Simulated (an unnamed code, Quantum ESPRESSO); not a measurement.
# The work function of Ti(0001), 4 layers, one monolayer of C on hcp sites, level by level, part 3 of 6

Aim: the work function of each face of Ti(0001), 4 layers, one monolayer of C on hcp sites, and how it moves with functional, pseudopotentials and boundary condition.

Quantum ESPRESSO 7.5; plane-wave DFT, PBE, GBRV ultrasoft pseudopotentials; geometry and cross-check by the unnamed code with PAW datasets.

So far. Step 4 (Potential by pp.x): The vacuum is flat to 0.8 meV/Å, so its level is well defined. Inside the slab the curve depends on the local part of the pseudopotentials; only the vacuum level has a meaning of its own. Step 5 (Macroscopic average): Where the running mean is not flat inside, average.x's window, rounded to the grid, doesn't match the spacings there.

## (6) Valence density

plot_num = 0 writes the valence density.

File rho.in:

```
&inputpp
  prefix = 'scf'
  outdir = './out'
  filplot = 'rho.dat'
  plot_num = 0
/
```

Launch:

```sh
$ OMP_NUM_THREADS=1 mpirun -n 4 pp.x -in rho.in > rho.out
```

The program printed:

```text
[banner, memory and clock lines left out]
Program POST-PROC v.7.5 starts

          URL

     ./out/scf.save/

     IMPORTANT: XC functional enforced from input :
     Exchange-correlation= PBE
                           (   1   4   3   4   0   0   0)
     Any further DFT definition will be discarded
     Please, verify this is what you really want

     Check: negative core charge=   -0.000003

     negative rho (up, down):  7.129E-03 0.000E+00

     Adding external electric field

     Computed dipole along edir(3) :
        Dipole               -0.1698 Ry au,         -0.4316 Debye
        Dipole field         -0.0016 Ry au,

        Potential amp.        0.1522 Ry
        Total length         47.2164 bohr

     Calling punch_plot, plot_num =   0
     Writing data to file  rho.dat
     Message from routine chdens:
     namelist plot not found or invalid, exiting
```

This step gave:

- electrons by integration: 52.00 e

The valence density, planar mean oscillates, so the rows of the table below give means over windows of 2.31 Å about each position, cut where the curve ends. Its maxima inside the range that stand out by 2 % of the span (Å: e/Å³): 8.3: 1.40, 10.6: 1.40, 12.8: 1.40, 15.7: 1.54. Its minima: 9.5: 0.191, 11.8: 0.203, 14.2: 0.136.

Mean over planes. Valence density, planar mean against z; means over each step:

| z (Å) | valence density, planar mean (e/Å³) |
| --- | --- |
| 3.46 | 9.4e-5 |
| 5.77 | 0.0119 |
| 8.08 | 0.657 |
| 10.39 | 0.688 |
| 12.70 | 0.686 |
| 15.01 | 0.737 |
| 17.32 | 0.206 |
| 19.63 | 2.8e-4 |
| 21.94 | 0 |

Valence density in the ca plane at fractional y = 0.667, with atoms of Ti and C within 0.2 Å of it. It is the smooth field of the valence electrons, not physical close to the nuclei.

Values in e/Å³, 5 rows by 16 columns, each cell a mean:
```
3.4 0.5 0.2 0.2 1.4 2.7 0.2 0.4 1.1 0.3 0.0 0.0 0.0 0.0 0.0 0.0
6.8 1.2 0.2 0.2 3.4 5.0 0.2 0.5 1.4 0.5 0.0 0.0 0.0 0.0 0.0 0.0
3.2 0.5 0.2 0.2 1.3 2.5 0.2 0.4 1.1 0.3 0.0 0.0 0.0 0.0 0.0 0.0
0.3 0.2 0.4 0.3 0.2 0.2 0.1 0.5 0.4 0.1 0.0 0.0 0.0 0.0 0.0 0.0
0.2 0.2 0.4 0.3 0.2 0.2 0.1 0.5 0.4 0.1 0.0 0.0 0.0 0.0 0.0 0.0
```
Columns run along c (16.0 Å, from fractional 0.31 to 0.92 of the cell), rows up along a (3.0 Å). Atoms in or near the plane, at fractional coordinates: Ti at (0.32, 0.67), Ti at (0.50, 0.67), C at (0.63, 0.67).

The density integrates to 52.000 electrons, as the 52 of the input ask.

## (7) Projections on atomic orbitals

Projections on atomic orbitals tell which layers and orbitals hold the states near the zero of energy.

File pdos.in:

```
&projwfc
  prefix = 'scf'
  outdir = './out'
  filpdos = 'pdos'
  Emin = -6.369
  Emax = 5.631
  DeltaE = 0.1
  ngauss = 0
  degauss = 0.01
/
```

Launch:

```sh
$ OMP_NUM_THREADS=1 mpirun -n 4 projwfc.x -in pdos.in > pdos.out
```

The program printed:

```text
[banner, memory and clock lines left out]
Program PROJWFC v.7.5 starts

          URL

     ./out/scf.save/

     IMPORTANT: XC functional enforced from input :
     Exchange-correlation= PBE
                           (   1   4   3   4   0   0   0)
     Any further DFT definition will be discarded
     Please, verify this is what you really want

     Check: negative core charge=   -0.000003

     negative rho (up, down):  7.129E-03 0.000E+00

     Adding external electric field

     Computed dipole along edir(3) :
        Dipole               -0.1698 Ry au,         -0.4316 Debye
        Dipole field         -0.0016 Ry au,

        Potential amp.        0.1522 Ry
        Total length         47.2164 bohr

     Gaussian broadening (read from input): ngauss,degauss=   0    0.010000

     Calling projwave ....
     one sub-group per band group will be used

     linear algebra parallelized on   4 procs

  Problem Sizes
  natomwfc =           44
  nx       =           22
  nbnd     =           31
  nkstot   =           74
  npwx     =         1454
  nkb      =           80

     Atomic states used for projection
     (read from pseudopotential files):

     state #   1: atom   1 (Ti ), wfc  1 (l=0 m= 1)
     state #   2: atom   1 (Ti ), wfc  2 (l=1 m= 1)
     state #   3: atom   1 (Ti ), wfc  2 (l=1 m= 2)
     state #   4: atom   1 (Ti ), wfc  2 (l=1 m= 3)
     state #   5: atom   1 (Ti ), wfc  3 (l=0 m= 1)
     state #   6: atom   1 (Ti ), wfc  4 (l=2 m= 1)
     state #   7: atom   1 (Ti ), wfc  4 (l=2 m= 2)
     state #   8: atom   1 (Ti ), wfc  4 (l=2 m= 3)
     state #   9: atom   1 (Ti ), wfc  4 (l=2 m= 4)
     state #  10: atom   1 (Ti ), wfc  4 (l=2 m= 5)
     state #  11: atom   2 (Ti ), wfc  1 (l=0 m= 1)
     state #  12: atom   2 (Ti ), wfc  2 (l=1 m= 1)
     state #  13: atom   2 (Ti ), wfc  2 (l=1 m= 2)
     state #  14: atom   2 (Ti ), wfc  2 (l=1 m= 3)
     state #  15: atom   2 (Ti ), wfc  3 (l=0 m= 1)
     state #  16: atom   2 (Ti ), wfc  4 (l=2 m= 1)
     state #  17: atom   2 (Ti ), wfc  4 (l=2 m= 2)
     state #  18: atom   2 (Ti ), wfc  4 (l=2 m= 3)
     state #  19: atom   2 (Ti ), wfc  4 (l=2 m= 4)
     state #  20: atom   2 (Ti ), wfc  4 (l=2 m= 5)
     state #  21: atom   3 (Ti ), wfc  1 (l=0 m= 1)
     state #  22: atom   3 (Ti ), wfc  2 (l=1 m= 1)
     state #  23: atom   3 (Ti ), wfc  2 (l=1 m= 2)
     state #  24: atom   3 (Ti ), wfc  2 (l=1 m= 3)
     state #  25: atom   3 (Ti ), wfc  3 (l=0 m= 1)
     state #  26: atom   3 (Ti ), wfc  4 (l=2 m= 1)
     state #  27: atom   3 (Ti ), wfc  4 (l=2 m= 2)
     state #  28: atom   3 (Ti ), wfc  4 (l=2 m= 3)
     state #  29: atom   3 (Ti ), wfc  4 (l=2 m= 4)
     state #  30: atom   3 (Ti ), wfc  4 (l=2 m= 5)
     state #  31: atom   4 (Ti ), wfc  1 (l=0 m= 1)
     state #  32: atom   4 (Ti ), wfc  2 (l=1 m= 1)
     state #  33: atom   4 (Ti ), wfc  2 (l=1 m= 2)
     state #  34: atom   4 (Ti ), wfc  2 (l=1 m= 3)
     state #  35: atom   4 (Ti ), wfc  3 (l=0 m= 1)
     state #  36: atom   4 (Ti ), wfc  4 (l=2 m= 1)
     state #  37: atom   4 (Ti ), wfc  4 (l=2 m= 2)
     state #  38: atom   4 (Ti ), wfc  4 (l=2 m= 3)
     state #  39: atom   4 (Ti ), wfc  4 (l=2 m= 4)
     state #  40: atom   4 (Ti ), wfc  4 (l=2 m= 5)
     state #  41: atom   5 (C  ), wfc  1 (l=0 m= 1)
     state #  42: atom   5 (C  ), wfc  2 (l=1 m= 1)
     state #  43: atom   5 (C  ), wfc  2 (l=1 m= 2)
     state #  44: atom   5 (C  ), wfc  2 (l=1 m= 3)

[... projections of each state ...]
Lowdin Charges:

     Atom #   1: total charge =  11.6629, s =  3.0920,
     Atom #   1: total charge =  11.6629, p =  5.9900, pz=  1.9969, px=  1.9965, py=  1.9965,
     Atom #   1: total charge =  11.6629, d =  2.5809, dz2=  0.4631, dxz=  0.4940, dyz=  0.4940, dx2-y2=  0.5649, dxy=  0.5649,
     Atom #   2: total charge =  11.6522, s =  3.0359,
     Atom #   2: total charge =  11.6522, p =  5.9899, pz=  1.9960, px=  1.9970, py=  1.9970,
     Atom #   2: total charge =  11.6522, d =  2.6264, dz2=  0.5652, dxz=  0.5066, dyz=  0.5066, dx2-y2=  0.5240, dxy=  0.5240,
     Atom #   3: total charge =  11.6279, s =  3.0454,
     Atom #   3: total charge =  11.6279, p =  5.9898, pz=  1.9964, px=  1.9967, py=  1.9967,
     Atom #   3: total charge =  11.6279, d =  2.5927, dz2=  0.5265, dxz=  0.4801, dyz=  0.4801, dx2-y2=  0.5530, dxy=  0.5530,
     Atom #   4: total charge =  11.2036, s =  2.6266,
     Atom #   4: total charge =  11.2036, p =  5.9525, pz=  1.9849, px=  1.9838, py=  1.9838,
     Atom #   4: total charge =  11.2036, d =  2.6245, dz2=  0.4088, dxz=  0.5485, dyz=  0.5485, dx2-y2=  0.5593, dxy=  0.5593,
     Atom #   5: total charge =   4.7022, s =  1.5452,
     Atom #   5: total charge =   4.7022, p =  3.1570, pz=  1.0411, px=  1.0580, py=  1.0580,
     Atom #   5: total charge =   4.7022, d =  0.0000, dz2=  0.0000, dxz=  0.0000, dyz=  0.0000, dx2-y2=  0.0000, dxy=  0.0000,
     Spilling Parameter:   0.0221
```

Read from the output:

- spilling of the projection: 0.0221

Projected DOS an atom over height of the atomic layer and energy from the Fermi level. Columns are the atomic layers from the bottom up.

Values in states/eV, 22 rows by 5 columns, each cell a mean:
```
2.20 1.07 1.82 0.25 0.62
2.65 1.03 1.62 0.40 0.74
1.54 0.92 1.10 0.83 0.85
1.71 1.62 1.65 1.67 1.75
1.16 1.13 1.16 0.77 0.67
0.86 1.13 1.08 0.69 0.58
0.95 1.17 1.06 0.60 0.56
0.70 1.02 0.83 0.83 1.20
0.42 0.63 0.38 0.78 1.06
0.27 0.27 0.34 0.66 0.72
0.24 0.28 0.35 0.10 0.07
0.20 0.11 0.22 0.03 0.03
0.17 0.22 0.22 0.01 0.02
0.04 0.09 0.06 0.00 0.00
0.06 0.15 0.09 0.00 0.00
0.04 0.10 0.06 0.00 0.00
0.00 0.00 0.00 0.00 0.00
0.00 0.00 0.00 0.00 0.00
0.00 0.00 0.00 0.00 0.00
0.00 0.00 0.00 0.00 0.00
0.00 0.00 0.00 0.00 0.00
0.00 0.00 0.00 0.30 0.94
```
Columns: height of the atomic layer (Å) from 8.3 to 16.3 (not evenly spaced); rows upwards: energy from the Fermi level (eV) from -8.00 to 0.600.

The atomic orbitals miss 2.2 % of the occupied states, so charges and projections are rough.

## (8) SCF with pw.x: open boundaries by the effective screening medium

Open boundaries by another road: assume_isolated = 'esm' with bc1, the slab centred on z = 0.

File esm.in:

```
&control
  prefix = 'esm'
  outdir = './out'
  pseudo_dir = './pseudo'
  calculation = 'scf'
  tprnfor = .true.
/
&system
  ibrav = 0
  nat = 5
  ntyp = 2
  ecutwfc = 40
  ecutrho = 200
  occupations = 'smearing'
  smearing = 'mv'
  degauss = 0.02
  assume_isolated = 'esm'
  esm_bc = 'bc1'
/
&electrons
  conv_thr = 1e-07
  mixing_beta = 0.4
  electron_maxstep = 120
  mixing_mode = 'local-TF'
/
ATOMIC_SPECIES
  Ti  47.8670  ti_pbe_v1.4.uspp.F.UPF
  C   12.0110  c_pbe_v1.2.uspp.F.UPF
CELL_PARAMETERS angstrom
  2.95000000002073 0.00000000000000 0.00000000000000
  1.47500000001037 2.55477494118205 0.00000000000000
  0.00000000000000 0.00000000000000 26.02690000000000
ATOMIC_POSITIONS crystal
  Ti  0.666666666667 0.666666666667 -0.154597634155
  Ti  -0.000000000000 -0.000000000000 -0.064602283155
  Ti  0.666666666667 0.666666666667 0.022580940171
  Ti  -0.000000000000 -0.000000000000 0.123292815694
  C   0.666666666667 0.666666666667 0.154597634155
K_POINTS automatic
  12 12 1 0 0 0
```

Launch:

```sh
$ OMP_NUM_THREADS=1 mpirun -n 4 pw.x -nk 4 -in esm.in > esm.out
```

The program printed:

```text
[banner, memory and clock lines left out]
Program PWSCF v.7.5 starts
[citation notice left out]

[...]
Message from routine setup:
[...]
bravais-lattice index     =            0
     lattice parameter (alat)  =       5.5747  a.u.
     unit-cell volume          =    1323.7126 (a.u.)^3
     number of atoms/cell      =            5
     number of atomic types    =            2
     number of electrons       =        52.00
     number of Kohn-Sham states=           31
     kinetic-energy cutoff     =      40.0000  Ry
     charge density cutoff     =     200.0000  Ry
     scf convergence threshold =      1.0E-07
     mixing beta               =       0.4000
     number of iterations used =            8  local-TF  mixing
     Exchange-correlation= SLA  PW   PBE  PBE
                           (   1   4   3   4   0   0   0)

     Effective Screening Medium Method
     Boundary Conditions: Vacuum-Slab-Vacuum
     total charge in unit cell        =   0.0000
     grid points for fit at edges     =        4

[...]
PseudoPot. # 1 for Ti read from file:
     ./pseudo/ti_pbe_v1.4.uspp.F.UPF
     Pseudo is Ultrasoft + core correction, Zval = 12.0
     Generated by new atomic code, or converted to UPF format
     Using radial grid of  851 points,  6 beta functions with:
                l(1) =   0
                l(2) =   0
                l(3) =   1
                l(4) =   1
                l(5) =   2
                l(6) =   2
     Q(r) pseudized with  6 coefficients,  rinner =    1.000   1.000   1.000
                                                       1.000   1.000

     PseudoPot. # 2 for C  read from file:
     ./pseudo/c_pbe_v1.2.uspp.F.UPF
     Pseudo is Ultrasoft + core correction, Zval =  4.0
     Generated by new atomic code, or converted to UPF format
     Using radial grid of  721 points,  4 beta functions with:
                l(1) =   0
                l(2) =   0
                l(3) =   1
                l(4) =   1
     Q(r) pseudized with  8 coefficients,  rinner =    1.100   1.100   1.100

     atomic species   valence    mass     pseudopotential
     Ti               12.00    47.86700     Ti( 1.00)
     C                 4.00    12.01100     C ( 1.00)

      6 Sym. Ops. (no inversion) found

[...]
number of k points=    19  Marzari-Vanderbilt smearing, width (Ry)=  0.0200
[...]
Dense  grid:    63437 G-vectors     FFT dimensions: (  25,  25, 225)

     Smooth grid:    45343 G-vectors     FFT dimensions: (  24,  24, 200)

     Check: negative core charge=   -0.000003

     Initial potential from superposition of free atoms

     starting charge      47.9998, renormalised to      52.0000

     negative rho (up, down):  1.188E-02 0.000E+00
     Starting wfcs are   44 randomized atomic wfcs

     Self-consistent Calculation

     iteration #  1     ecut=    40.00 Ry     beta= 0.40
     Davidson diagonalization with overlap
     c_bands:  2 eigenvalues not converged
     c_bands:  2 eigenvalues not converged
     ethr =  1.00E-02,  avg # of iterations = 17.2

     negative rho (up, down):  5.008E-02 0.000E+00

     total energy              =    -493.83270014 Ry
     estimated scf accuracy    <     403.36821251 Ry

     iteration #  2     ecut=    40.00 Ry     beta= 0.40
[...]
negative rho (up, down):  1.394E-01 0.000E+00

[...]
total energy              =    -480.21151090 Ry
     estimated scf accuracy    <     293.74966931 Ry

     iteration #  3     ecut=    40.00 Ry     beta= 0.40
[...]
c_bands:  2 eigenvalues not converged
     c_bands:  2 eigenvalues not converged
     c_bands:  5 eigenvalues not converged
     c_bands:  4 eigenvalues not converged
     c_bands:  1 eigenvalues not converged
[...]
negative rho (up, down):  1.112E-01 0.000E+00

[...]
total energy              =    -484.01309909 Ry
     estimated scf accuracy    <      61.43025186 Ry

     iteration #  4     ecut=    40.00 Ry     beta= 0.40
[...]
c_bands:  3 eigenvalues not converged
[...]
negative rho (up, down):  8.494E-02 0.000E+00

[...]
total energy              =    -484.63821538 Ry
     estimated scf accuracy    <      13.09558416 Ry

     iteration #  5     ecut=    40.00 Ry     beta= 0.40
[...]
c_bands:  3 eigenvalues not converged
[...]
negative rho (up, down):  6.008E-02 0.000E+00

[...]
total energy              =    -487.26405538 Ry
     estimated scf accuracy    <      61.77623413 Ry

     iteration #  6     ecut=    40.00 Ry     beta= 0.40
[...]
negative rho (up, down):  5.199E-02 0.000E+00

[...]
total energy              =    -487.95980275 Ry
     estimated scf accuracy    <       2.56969277 Ry

[...]
iteration # 59     ecut=    40.00 Ry     beta= 0.40
[...]
negative rho (up, down):  7.310E-03 0.000E+00

[...]
total energy              =    -488.25287612 Ry
     estimated scf accuracy    <       0.00000044 Ry

     iteration # 60     ecut=    40.00 Ry     beta= 0.40
[...]
negative rho (up, down):  7.310E-03 0.000E+00

[...]
total energy              =    -488.25287979 Ry
     estimated scf accuracy    <       0.00000013 Ry

     iteration # 61     ecut=    40.00 Ry     beta= 0.40
[...]
c_bands:  1 eigenvalues not converged
[...]
negative rho (up, down):  7.311E-03 0.000E+00

[...]
total energy              =    -488.25287992 Ry
     estimated scf accuracy    <       0.00000022 Ry

     iteration # 62     ecut=    40.00 Ry     beta= 0.40
[...]
negative rho (up, down):  7.309E-03 0.000E+00

[...]
End of self-consistent calculation

          k = 0.0000 0.0000 0.0000 (  5715 PWs)   bands (ev):

   -62.3957 -62.2562 -62.1043 -60.8361 -38.8232 -38.6328 -38.3621 -38.3621
   -38.2342 -38.2342 -38.2219 -38.1155 -38.1155 -37.2280 -36.9216 -36.9216
   -15.2096 -11.0389  -9.7790  -8.5249  -8.1045  -6.9183  -6.9183  -5.9099
    -5.5222  -4.9619  -4.7097  -4.7083  -4.6814  -4.6811  -4.6462

          k = 0.0000 0.0962 0.0000 (  5701 PWs)   bands (ev):

   -62.3910 -62.2511 -62.1005 -60.8305 -38.8141 -38.6303 -38.3939 -38.3694
   -38.2785 -38.2421 -38.2076 -38.1429 -38.1212 -37.2229 -36.9628 -36.9310
   -15.0890 -10.8549  -9.6156  -8.3826  -7.9918  -7.0886  -6.8278  -5.8863
    -5.4963  -5.2107  -4.9054  -4.7365  -4.6203  -4.5985  -4.5681

[...]
the Fermi energy is    -5.4592 ev

!    total energy              =    -488.25288075 Ry
     estimated scf accuracy    <       0.00000004 Ry
     smearing contrib. (-TS)   =      -0.00207518 Ry
     internal energy E=F+TS    =    -488.25080557 Ry

     The total energy is F=E-TS. E is the sum of the following terms:
     one-electron contribution =    7731.23944561 Ry
     hartree contribution      =   -3881.72812339 Ry
     xc contribution           =     -75.70962199 Ry
     ewald contribution        =   -4262.05250580 Ry

     convergence has been achieved in  62 iterations

     negative rho (up, down):  7.309E-03 0.000E+00

     Forces acting on atoms (cartesian axes, Ry/au):

     atom    1 type  1   force =     0.00000000    0.00000000    0.01677357
     atom    2 type  1   force =     0.00000000    0.00000000   -0.01576065
     atom    3 type  1   force =     0.00000000    0.00000000   -0.00027317
     atom    4 type  1   force =     0.00000000    0.00000000    0.00161517
     atom    5 type  2   force =     0.00000000    0.00000000   -0.00232829

     Total force =     0.023192     Total SCF correction =     0.000811

[...]
```

Read from the output:

| Quantity | Value |
| --- | --- |
| free energy | -6643.0189 eV |
| Fermi energy | -5.459 eV |
| vacuum line at the lower end of the cell, over the Fermi level | 4.388 eV |
| vacuum line at the upper end of the cell, over the Fermi level | 6.531 eV |

The potential energy, planar mean oscillates, so the rows of the table below give means over windows of 1 Å about each position, cut where the curve ends. Its maxima inside the range that stand out by 2 % of the span (Å: eV): -2.9: -0.208, -0.6: -0.722, 1.9: 0.874. Its minima: -4.0: -19.6, -1.7: -19.2, 0.6: -19.4, 3.2: -19.0.

Electrostatic potential energy of an electron; zero at the Fermi level. The potential energy, planar mean by z; means over each step:

z (Å), potential energy, planar mean (eV) and a bar from the least value:
```
      -12        4.4 ###########################
      -11        4.4 ###########################
      -10        4.4 ###########################
       -9        4.4 ###########################
       -8        4.4 ###########################
       -7        4.3 ###########################
       -6        3.5 ##########################
       -5       -2.2 ##################
       -4      -15.9 
       -3       -2.4 ##################
       -2      -13.1 ####
       -1       -6.8 ############
        0       -8.5 ##########
        1      -11.7 ######
        2       -0.4 #####################
        3      -14.2 ##
        4      -10.4 #######
        5        4.4 ###########################
        6        6.4 ##############################
        7        6.5 ##############################
        8        6.5 ##############################
        9        6.5 ##############################
       10        6.5 ##############################
       11        6.5 ##############################
       12        6.5 ##############################
```

The vacuum levels are read from the outermost 0.7 Å of the cell on either side.

The run needed 62 iterations to bring the estimated error under 1e-07 Ry; the largest force on any atom, held or free, is 0.43 eV/Å.

The upper level is 6.531 eV against 6.538 eV from the periodic run.

(Continued in part 4 of 6.)

[Logs are printed without paths, hosts, clocks, repeated set-up lines and the standing remarks that a program may print on its own settings, such as how far it seeks lower states.]

[Hosts, paths, dates, database ids (printed as entryN), source tags and the programs' standing remarks are cut or masked in the printed files.]

[Maps of the electrostatic potential energy from the unnamed code leave out the sawtooth potential of an applied field or a dipole correction, so their vacuum need not be flat; planar profiles and work functions include it.]
